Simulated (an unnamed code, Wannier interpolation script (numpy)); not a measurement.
# honeycomb Sn sheet capped with F on both sides: intrinsic spin Hall effect

Wanted: a Wannier model of honeycomb Sn sheet capped with F on both sides with spin–orbit coupling and its spin Hall conductivity.

Method: PBE, plane waves, spinors with spin–orbit coupling; Wannier interpolation on the unnamed code's states.

Report form: the programs' logs are mostly left out.

### Step 1. Starting point

The cell holds 4 atoms: 2 Sn and 2 F. Cell: a = 5.021 Å, b = 5.021 Å, c = 17.420 Å, α = 90.0°, β = 90.0°, γ = 120.0°. own sheet built from covalent radii, 13 A of vacuum; start for a relaxation. Vacuum lies along c.

 

### Step 2. Coarse relaxation

The built sheet is only a guess, so atoms and in-plane cell are relaxed first, cheaply: no spin–orbit coupling and a coarse mesh. The height of the cell is held.

input.yaml

```yaml
crystal:
  lattice:
    - [5.020776, 0.0, 0.0]
    - [-2.510388, 4.348119, 0.0]
    - [0.0, 0.0, 17.42]
  atoms:
    - { symbol: Sn, position: [0.33333333, 0.66666667, 0.51435132] }
    - { symbol: Sn, position: [0.66666667, 0.33333333, 0.48564868] }
    - { symbol: F, position: [0.33333333, 0.66666667, 0.62686567] }
    - { symbol: F, position: [0.66666667, 0.33333333, 0.37313433] }
kpoints:
  mp_grid: { grid: [4, 4, 1] }
scf:
  occupations: { method: fermi_dirac, width: 0.05 }
  max_iter: 100
hamiltonian:
  xc: pbe
relax:
  adjacent_minimum: "off"
  f_tol: 0.05
  max_steps: 40
  cell: { fix: [c, alpha, beta] }
```

Command:

```sh
dft run input.yaml --threads 4 --pin off --max-ram 10240MiB --backend cpu --events-out ev --progress --plain --runs-dir out
```

It took 3.3 s on 4 threads of Arm Neoverse V2, shared host; peak memory 0.56 GiB; 11 s of CPU time.

Step by step:

```csv
step,energy less that of the first step (eV),largest force component (eV/Å),pressure (GPa),volume (Å³)
1,0.0000,0.0956,0.16,380.29
2,0.0071,0.1411,-0.05,384.46
3,-0.0010,0.0463,0.05,383.86
4,-0.0006,0.0157,0.01,385.64
5*,-0.0035,0.0155,0.02,385.64
```

Relaxation steps marked * repeat the geometry before them on a plane-wave basis chosen anew for their cell, so energy and pressure can jump there. Relaxation step 2 was tried and not accepted.

The run keeps the 12 symmetry operations that it works with, so distortions that break them were not tested.

```csv
cell as run,before,after,change
a (Å),5.021,5.056,+0.7 %
b (Å),5.021,5.056,+0.7 %
```

### Step 3. Relaxation

A finer mesh and a tighter force limit carry the relaxation on; a new start also renews the basis for the changed cell.

input.yaml

```yaml
crystal:
  lattice:
    - [5.0559345682, 0.0, 0.0]
    - [-2.5279672841, 4.3785677759, 0.0]
    - [0.0, 0.0, 17.42]
  atoms:
    - { symbol: Sn, position: [0.3333333333, 0.6666666667, 0.5145136286] }
    - { symbol: Sn, position: [0.6666666667, 0.3333333333, 0.4854863714] }
    - { symbol: F, position: [0.3333333333, 0.6666666667, 0.6272799937] }
    - { symbol: F, position: [0.6666666667, 0.3333333333, 0.3727200063] }
kpoints:
  mp_grid: { grid: [6, 6, 1] }
scf:
  occupations: { method: fermi_dirac, width: 0.05 }
  max_iter: 100
hamiltonian:
  xc: pbe
relax:
  adjacent_minimum: "off"
  f_tol: 0.01
  max_steps: 60
  cell: { fix: [c, alpha, beta] }
```

Run time: 3.6 s. Hardware: 4 threads; peak memory 0.66 GiB.

Relaxation path:

```csv
step,energy less that of the first step (eV),largest force component (eV/Å),pressure (GPa),volume (Å³)
1,0.0000,0.0195,-0.04,385.64
2,0.0011,0.0683,-0.07,383.18
3,-0.0019,0.0034,-0.02,383.27
4*,-0.0009,0.0034,-0.02,383.27
```

Relaxation steps marked * repeat the geometry before them on a plane-wave basis chosen anew for their cell, so energy and pressure can jump there. Relaxation step 2 was tried and not accepted.

Forces are held to the 12 operations that the run works with; a distortion that breaks them can't arise in this run.

```csv
cell as run,before,after,change
a (Å),5.056,5.040,-0.3 %
b (Å),5.056,5.040,-0.3 %
```

Final coordinates:

```cif
data_structure
_symmetry_space_group_name_H-M 'P 1'
_symmetry_Int_Tables_number 1
_cell_length_a 5.0404
_cell_length_b 5.0404
_cell_length_c 17.4200
_cell_angle_alpha 90.000
_cell_angle_beta 90.000
_cell_angle_gamma 120.000
_cell_volume 383.27
loop_
_atom_site_label
_atom_site_type_symbol
_atom_site_fract_x
_atom_site_fract_y
_atom_site_fract_z
_atom_site_occupancy
Sn1 Sn 0.33333 0.66667 0.51497 1
Sn2 Sn 0.66667 0.33333 0.48503 1
F3 F 0.33333 0.66667 0.62770 1
F4 F 0.66667 0.33333 0.37230 1
```

### Step 4. Self-consistent run

A spin Hall current needs spin–orbit coupling here, so the states are spinors from the start. The run fixes the density and the energy scale for the windows of the Wannier step. A path through the zone is solved too, as a test for the model.

input.yaml

```yaml
crystal:
  lattice:
    - [5.0403964984, 0.0, 0.0]
    - [-2.5201982492, 4.3651114128, 0.0]
    - [0.0, 0.0, 17.42]
  atoms:
    - { symbol: Sn, position: [0.3333333333, 0.6666666667, 0.5149680962] }
    - { symbol: Sn, position: [0.6666666667, 0.3333333333, 0.4850319038] }
    - { symbol: F, position: [0.3333333333, 0.6666666667, 0.6276980116] }
    - { symbol: F, position: [0.6666666667, 0.3333333333, 0.3723019884] }
kpoints:
  mp_grid: { grid: [5, 5, 1] }
  band_path:
    path:
      - [0.0, 0.0, 0.0]
      - [0.5, 0.0, 0.0]
      - [0.3333333333, 0.3333333333, 0.0]
      - [0.0, 0.0, 0.0]
    npoints: 15
scf:
  occupations: { method: fermi_dirac, width: 0.05 }
  n_extra_bands: 12
  max_iter: 120
hamiltonian:
  xc: pbe
magnetization:
  noncollinear: true
  spin_orbit: true
output:
  write_bands: true
  eigenvalues: true
checkpoint:
  write: ck
basis:
  ecutwfc: "51.4 Ry"
```

The job ended after 65 s (4 threads; peak memory 3.3 GiB; 4.3 min of CPU time).

This step gave:

```
Fermi energy                      : -3.770 eV
gap, the smaller of mesh and path : 0.297 eV
```

The run, held to time reversal, converged; its Fermi energy lies at -3.77 eV on this program's zero.

### Step 5. Topological invariants

The run restarts from the converged density, follows the filled states over planes of the zone, and reads parities where the symmetry of the state allows it.

input.yaml, the sections that differ from step 4:

```yaml
kpoints:
  mp_grid: { grid: [5, 5, 1] }
checkpoint:
  read: ck
output:
  topological_invariants: true
# crystal, scf, hamiltonian, magnetization, basis: as in step 4
```

It took 52 s on 4 threads; peak memory 2.5 GiB.

Planes of the zone:

```csv
normal,place,result
b3,centre,ν = 1
```

Odd-parity filled bands at the time-reversal-invariant points:

```csv
k,odd bands
"(0.0, 0.0, 0.0)",20
"(0.0, 0.5, 0.0)",22
"(0.5, 0.0, 0.0)",22
"(0.5, 0.5, 0.0)",22
```

The Z₂ index is 1: the filled bands are those of a quantum spin Hall system, with protected edge states across the direct gap.

### Step 6. The Wannier set

The dense sums are done on a tight-binding model made from this coarse mesh. The frozen window covers the Fermi energy, where the model has to be best; the outer window reaches high to give the trial orbitals states to project on.

Trial orbitals: Sn 5s, Sn 5p, Sn 4d, F 2s and F 2p (52 spinor functions). The windows are counted from -3.74 eV, midway between the highest filled and the lowest empty state of the run before: outer to 11.8 eV above it, frozen to 3.1 eV.

Edit input.yaml of step 5 so:

```diff
@@ -26,2 +26,11 @@
 output:
-  topological_invariants: true
+  wannier:
+    kmesh: [3, 3, 1]
+    projections:
+      - { species: Sn, l: s, shell: 5 }
+      - { species: Sn, l: p, shell: 5 }
+      - { species: Sn, l: d, shell: 4 }
+      - { species: F, l: s, shell: 2 }
+      - { species: F, l: p, shell: 2 }
+    seedname: w
+    disentanglement: { window: [-27.7, 8.09], frozen_window: [-27.7, -0.59] }
```

Elapsed: 59 s, on 4 threads; peak memory 3.3 GiB; 3.8 min of CPU time.

The run wrote the overlaps, projections and energies for the next step.

### Step 7. Berry-phase sums

Now the model is summed over the zone. Several meshes show the convergence; the finer ones use the symmetry of the state to skip equivalent points.

A script picks the subspace from the projections, lowers the spread by a short descent, and takes spin and orbital operators from the orthonormalised projections. Pairs of states closer than 0.02 eV are damped in the spin and orbital sums (the key broadening serves the optics alone). Meshes are rounded to multiples of the Wannier mesh, and the results are averaged over the point group, which imposes its zeros and equalities. The tops of the windows are set anew from the energies on the Wannier mesh. The cell holds 17.4 Å along the normal, vacuum included. Logs give S/cm of that cell; tables and results give the sheet's conductance, and components with a current or field along the normal have no meaning.

berry.in

```
seed = w
model = projections
fermi_energy = -3.73603
temperature = 100
threads = 4
meshes = 36 36 1  81 81 1  120 120 1
reduce_mesh = true
outer_window = -27.7 8.07
frozen_window = -27.7 -0.59
subspace_iterations = 15
spread_steps = 150
start = atomic
broadening = 0.05
bands_file = bands.tsv
path = 0 0 0  0.5 -0 0  0.33333333 0.33333333 0  0 0 0
check_window = 1.65
```

Command:

```sh
python berry.py berry.in
```

Elapsed: 10 s, on 4 threads; peak memory 0.14 GiB.

The model misses the run's bands near the Fermi energy by more than 50 meV r.m.s. or 400 meV, so its sums are not taken as properties.

Read from the output:

| Quantity | Value |
| --- | --- |
| least singular value of the projections | 0.4311 |
| miss along the path near the Fermi energy, r.m.s. | 0.06403 eV |
| miss along the path near the Fermi energy, largest | 0.2014 eV |

### Step 8. A changed input

One choice of the model is changed to see whether the results hang on it: another start of the spread descent.

Edit berry.in of step 7 so:

```diff
@@ -5,3 +5,3 @@
 threads = 4
-meshes = 36 36 1  81 81 1  120 120 1
+meshes = 36 36 1  81 81 1
 reduce_mesh = true
@@ -11,4 +11,4 @@
 spread_steps = 150
-start = atomic
 broadening = 0.05
+start = sp3
 bands_file = bands.tsv
```

Command:

```sh
python berry.py berry.in
```

It took 8.2 s on 4 threads; peak memory 0.13 GiB; 17 s of CPU time.

This step gave:

```yaml
gauge_invariant_spread: 37.15 Å²
miss_along_the_path_near_the_fermi_energy_r_m_s: 0.06394 eV
miss_along_the_path_near_the_fermi_energy_largest: 0.2001 eV
total_spread: 42.95 Å²
```

The miss along the path goes from 64 to 64 meV r.m.s. That is beyond the limits, so its sums don't count.

### Step 9. A variant

One choice of the model is changed to see whether the results hang on it: a long subspace iteration.

Edit berry.in of step 8 so:

```diff
@@ -9,6 +9,6 @@
 frozen_window = -27.7 -0.59
-subspace_iterations = 15
 spread_steps = 150
+start = atomic
 broadening = 0.05
-start = sp3
+subspace_iterations = 120
 bands_file = bands.tsv
```

Command:

```sh
python berry.py berry.in
```

Elapsed: 8.6 s, on 4 threads; peak memory 0.13 GiB; 17 s of CPU time.

This step gave:

* gauge-invariant spread: 37.15 Å²
* miss along the path near the Fermi energy, r.m.s.: 0.06148 eV
* miss along the path near the Fermi energy, largest: 0.2038 eV
* total spread: 43.00 Å²

The miss along the path goes from 64 to 61 meV r.m.s. That is beyond the limits, so its sums don't count.

### Step 10. What came out

* Hall conductivities: none obtained

No Hall value is taken from this chain: the model missed its limits, as told above.

[Logs and program files are shortened in this print: banners, set-up blocks, solver, clock and traceback lines can be left out without a mark of their own.]

[Logs are printed without paths, hosts, clocks, repeated set-up lines and the standing remarks that a program may print on its own settings, such as how far it seeks lower states.]

[Hosts, paths, dates, database ids (printed as entryN), source tags and the programs' standing remarks are cut or masked in the printed files.]

[Where a cell is said to come from a database of computed structures, the database is the Materials Project.]

[Lattice constants of own cells that a recipe calls measured were typed without a cited source.]
